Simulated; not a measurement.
## Finding the fault: random alloy of the monoclinic HfO2-TiO2 line, x = 0.1875 (96 atoms)

Program: an electronic-structure code. The cell: 26 Hf, 6 Ti and 64 O.

input.yaml

```yaml
crystal:
  lattice:
    - [10.18337, 0.0, 0.0]
    - [0.0, 10.28243, 0.0]
    - [-1.75774, 0.0, 10.39238]
  atoms:
    - { symbol: Hf, position: [0.14076, 0.01866, 0.10298] }
    - { symbol: Hf, position: [0.35938, 0.27153, 0.14157] }
    - { symbol: Ti, position: [0.36578, 0.47867, 0.39661] }
    - { symbol: Hf, position: [0.13658, 0.23299, 0.35004] }
    - { symbol: O, position: [0.03674, 0.16525, 0.17568] }
    - { symbol: O, position: [0.46055, 0.41566, 0.07481] }
    - { symbol: O, position: [0.46272, 0.33513, 0.32438] }
    - { symbol: O, position: [0.03942, 0.08575, 0.42447] }
    - { symbol: O, position: [0.22623, 0.37767, 0.23976] }
    - { symbol: O, position: [0.27384, 0.12848, 0.01102] }
    - { symbol: O, position: [0.27391, 0.12023, 0.25868] }
    - { symbol: O, position: [0.22284, 0.36969, 0.48998] }
    - { symbol: Hf, position: [0.13611, 0.02031, 0.60719] }
    - { symbol: Ti, position: [0.36341, 0.26948, 0.64429] }
    - { symbol: Hf, position: [0.3608, 0.48344, 0.8961] }
    - { symbol: Hf, position: [0.1372, 0.23052, 0.85804] }
    - { symbol: O, position: [0.03734, 0.1672, 0.67408] }
    - { symbol: O, position: [0.46219, 0.41378, 0.57583] }
    [... 72 atom lines left out ...]
    - { symbol: O, position: [0.96489, 0.837, 0.82796] }
    - { symbol: O, position: [0.53845, 0.58229, 0.92183] }
    - { symbol: O, position: [0.72159, 0.8814, 0.73951] }
    - { symbol: O, position: [0.7781, 0.62748, 0.50916] }
    - { symbol: O, position: [0.77571, 0.62279, 0.76012] }
    - { symbol: O, position: [0.72497, 0.87103, 0.99034] }
kpoints:
  mp_grid: { grid: [1, 1, 1] }
hamiltonian:
  xc: pbe
scf:
  occupations: { method: fixed }
  max_iter: 75
output:
  forces: true
basis:
  ecutwfc: "120 eV"
```

Command:

```sh
> dft run input.yaml --threads 4 --pin off --max-ram 8192MiB --backend cpu --events-out ev --progress --plain --runs-dir out
```

Numbers of over 12 decimals in the logs are rounded to 6 here.

The program printed:

```text
Warning: basis.ecutwfc = 120 eV is below the records' recommended 420 eV, and the density's cutoff is lower with it unless basis.ecutrho_ratio is high enough to keep the records' density cutoff: compare with a run at a higher cutoff
Engine: dft, x86_64-unknown-linux-gnu
Pseudopotentials: kind: paw
Pseudopotential: Hf, paw, valence charge 26, recommended cutoff 420 eV (normal), Hf.paw
Pseudopotential: Ti, paw, valence charge 12, recommended cutoff 420 eV (normal), Ti.paw
Pseudopotential: O, paw, valence charge 6, recommended cutoff 420 eV (normal), O.paw
[... 5 lines on functional and potentials left out ...]
Crystal: 96 atoms, lattice volume = 1088.184 Å³
Basis set: ecut = 120 eV, 3229 PW (Γ), exchange–correlation on 80×80×80 points (8 copies of the dense FFT grid, shifted against one another)
Bands: 680, of which v1, the nominal top of the filled ones, is band 566 counted from 1 (565 counted from 0)
Symmetry: 1 space group operations
Space group: P1 (ITA 1), of the structure as read, at distance tolerance 1.0e-4 Å
k-points: 1
[... 7 lines on functional and potentials left out ...]
Initial density: superposition of atomic densities (neutral atoms: chi_scale 0, normalization atom), corrected by the library's trained network
Initial wavefunctions: pseudopotential atomic-orbital guess
Functional: x = pbe(κ = 0.804, μ = 0.219515), c = pbe(β = 0.066725)
SCF iter   1: F=—  HF=-456219.414544 eV  |F-HF|=—  |Δ(HF+E_count)|=         —  Δρ=5.91e-1  dr2=2.15e3  ethr=1.77e-3  ⟨swp⟩=5.0  Hψ=2277  notcnv=0  defer=107
preconditioner: auto → Resta (q_TF=auto, 2.746 Å⁻¹)  ε∞=5.4  [insulator: Δε(μ)=0.317 eV  Ē_g=17.632 eV  n_scr=390 (ndim 8)  ℏωp=36.8 eV  f_vac=0.069  ε∞_Penn≈5.4]
SCF iter   2: F=—  HF=-454901.661531 eV  |F-HF|=—  |Δ(HF+E_count)|=    1.32e3  Δρ=2.81e-1  dr2=4.55e2  ethr=1.77e-3  ⟨swp⟩=3.0  Hψ=1769  notcnv=0  defer=109
SCF iter   3: F=—  HF=-454527.514701 eV  |F-HF|=—  |Δ(HF+E_count)|=    3.74e2  Δρ=3.85e-2  dr2=1.05e1  ethr=1.77e-3  ⟨swp⟩=4.0  Hψ=1525  notcnv=0  defer=110
SCF iter   4: F=—  HF=-454522.444358 eV  |F-HF|=—  |Δ(HF+E_count)|=    5.07e0  Δρ=4.41e-3  dr2=3.10e-1  ethr=9.30e-4  ⟨swp⟩=4.0  Hψ=1329  notcnv=0  defer=111
SCF iter   5: F=—  HF=-454522.486200 eV  |F-HF|=—  |Δ(HF+E_count)|=   4.18e-2  Δρ=1.58e-3  dr2=6.52e-2  ethr=2.74e-5  ⟨swp⟩=7.0  Hψ=1149  notcnv=0  defer=112
SCF iter   6: F=—  HF=-454522.482124 eV  |F-HF|=—  |Δ(HF+E_count)|=   4.08e-3  Δρ=4.63e-4  dr2=3.39e-3  ethr=5.76e-6  ⟨swp⟩=6.0  Hψ=772  notcnv=0  defer=112
SCF iter   7: F=—  HF=-454522.482527 eV  |F-HF|=—  |Δ(HF+E_count)|=   4.03e-4  Δρ=1.71e-4  dr2=5.92e-4  ethr=2.99e-7  ⟨swp⟩=2.0  Hψ=877  notcnv=0  defer=112
SCF iter   8: F=—  HF=-454522.498109 eV  |F-HF|=—  |Δ(HF+E_count)|=   1.56e-2  Δρ=7.89e-5  dr2=9.80e-5  ethr=5.23e-8  ⟨swp⟩=2.0  Hψ=1136  notcnv=0  defer=112
SCF iter   9: F=—  HF=-454522.498103 eV  |F-HF|=—  |Δ(HF+E_count)|=   5.15e-6  Δρ=2.23e-5  dr2=6.15e-6  ethr=8.66e-9  ⟨swp⟩=2.0  Hψ=779  notcnv=0  defer=112
SCF iter  10: F=-454522.498104 eV  HF=-454522.498104 eV  |F-HF|=4.29e-7  |Δ(HF+E_count)|=   7.79e-7  Δρ=5.37e-6  dr2=6.58e-7  ethr=8.83e-11  ⟨swp⟩=4.0  Hψ=1545  notcnv=0
SCF 1 converged in 10 iterations: F = -454522.498104 eV  dr2 = 6.58e-7
[...]
SCF converged after 10 iterations
Free energy (F): -454522.498104 eV
Harris-Foulkes:  -454522.498104 eV  (|F-HF|=4.29e-7)
Internal energy: -454522.498104 eV  (E = F + TS)
E sigma→0 (E₀):  -454522.498104 eV
Fermi energy:    14.998248 eV
--- Per-component energies (eV) ---
  E_band       = -14019.902296
  E_kinetic    = 27417.568649
  E_local      = -161150.816705  (includes V_loc(G=0)·N_el)
  E_nonlocal   = -27519.743903
  E_hartree    = 69193.328837
  E_xc         = -14030.963404
  E_vxc        = -14963.065918  (∫ρ·V_xc dr)
  E_paw        = -199679.574344  (= ΣΔE_a)
  E_vpaw       = 23808.852419  (= ΣTr[D̂ρ^β])
  E_aug_tail   = 0.704125  (compensation charges beyond the density's cutoff)
  E_ewald      = -148753.001359
  E_smearing   = -0.000000  (= −TS)
  E_closure    = 0.000000  (closes the sum)
  Σ components = -454522.498104   (vs F -454522.498104, Δ=0.00e0)
--- Forces (eV/Å), atoms counted from 1 ---
  atom   1  Hf    -4.14354263    -4.98708946    -2.99381354
  atom   2  Hf     9.67180468     1.28804951     4.01727391
  atom   3  Ti     7.96068941    -1.30850602     1.00116027
  atom   4  Hf    -6.47979710     3.34756995    -2.81438844
  atom   5  O     -2.56364362    -0.57373927    -2.28376982
  atom   6  O      1.00658909    -2.50969515     3.07161634
  atom   7  O      0.53469958     1.87118324     2.19505111
  atom   8  O     -2.56610893     1.45499157    -3.31624178
  atom   9  O     -3.96938417    -0.73093667    -3.09023726
  atom  10  O      3.40432402     0.11923564     3.31872465
  atom  11  O      3.00490316     0.67681157     1.76471090
  atom  12  O     -5.65338718    -0.07127461    -2.73468113
  atom  13  Hf    -9.04625927     1.47840292     0.16245938
  atom  14  Ti     6.53218582     0.93871487    -2.04898947
[...]
atom  95  O      3.84429309    -0.45719591     2.39982247
  atom  96  O     -3.45620328     0.14999976    -2.44340771
  max |Σ_I F_I| component: 6.91e-3 eV/Å
```

It took 3.3 s on 4 threads of AMD EPYC 9B45 (Zen 5), shared host; peak memory 0.74 GiB; 11 s of CPU time.

Against a sound run (Kohn-Sham DFT, PBE, PAW (set soft_2), plane waves):

- r.m.s. difference of force components: 3991 meV/Å
- longest difference of force vectors: 17860 meV/Å
- force difference over r.m.s. force: 643.6 %

What is at fault here, and what would mend it?

A cutoff far too low: basis.ecutwfc = "120 eV".

The fix is to take out basis.ecutwfc.

The run converged all the same, so the exit status doesn't show the fault.

[Logs are printed without paths, hosts, clocks, repeated set-up lines and the standing remarks that a program may print on its own settings, such as how far it seeks lower states.]

[Hosts, paths, dates, database ids (printed as entryN), source tags and the programs' standing remarks are cut or masked in the printed files.]
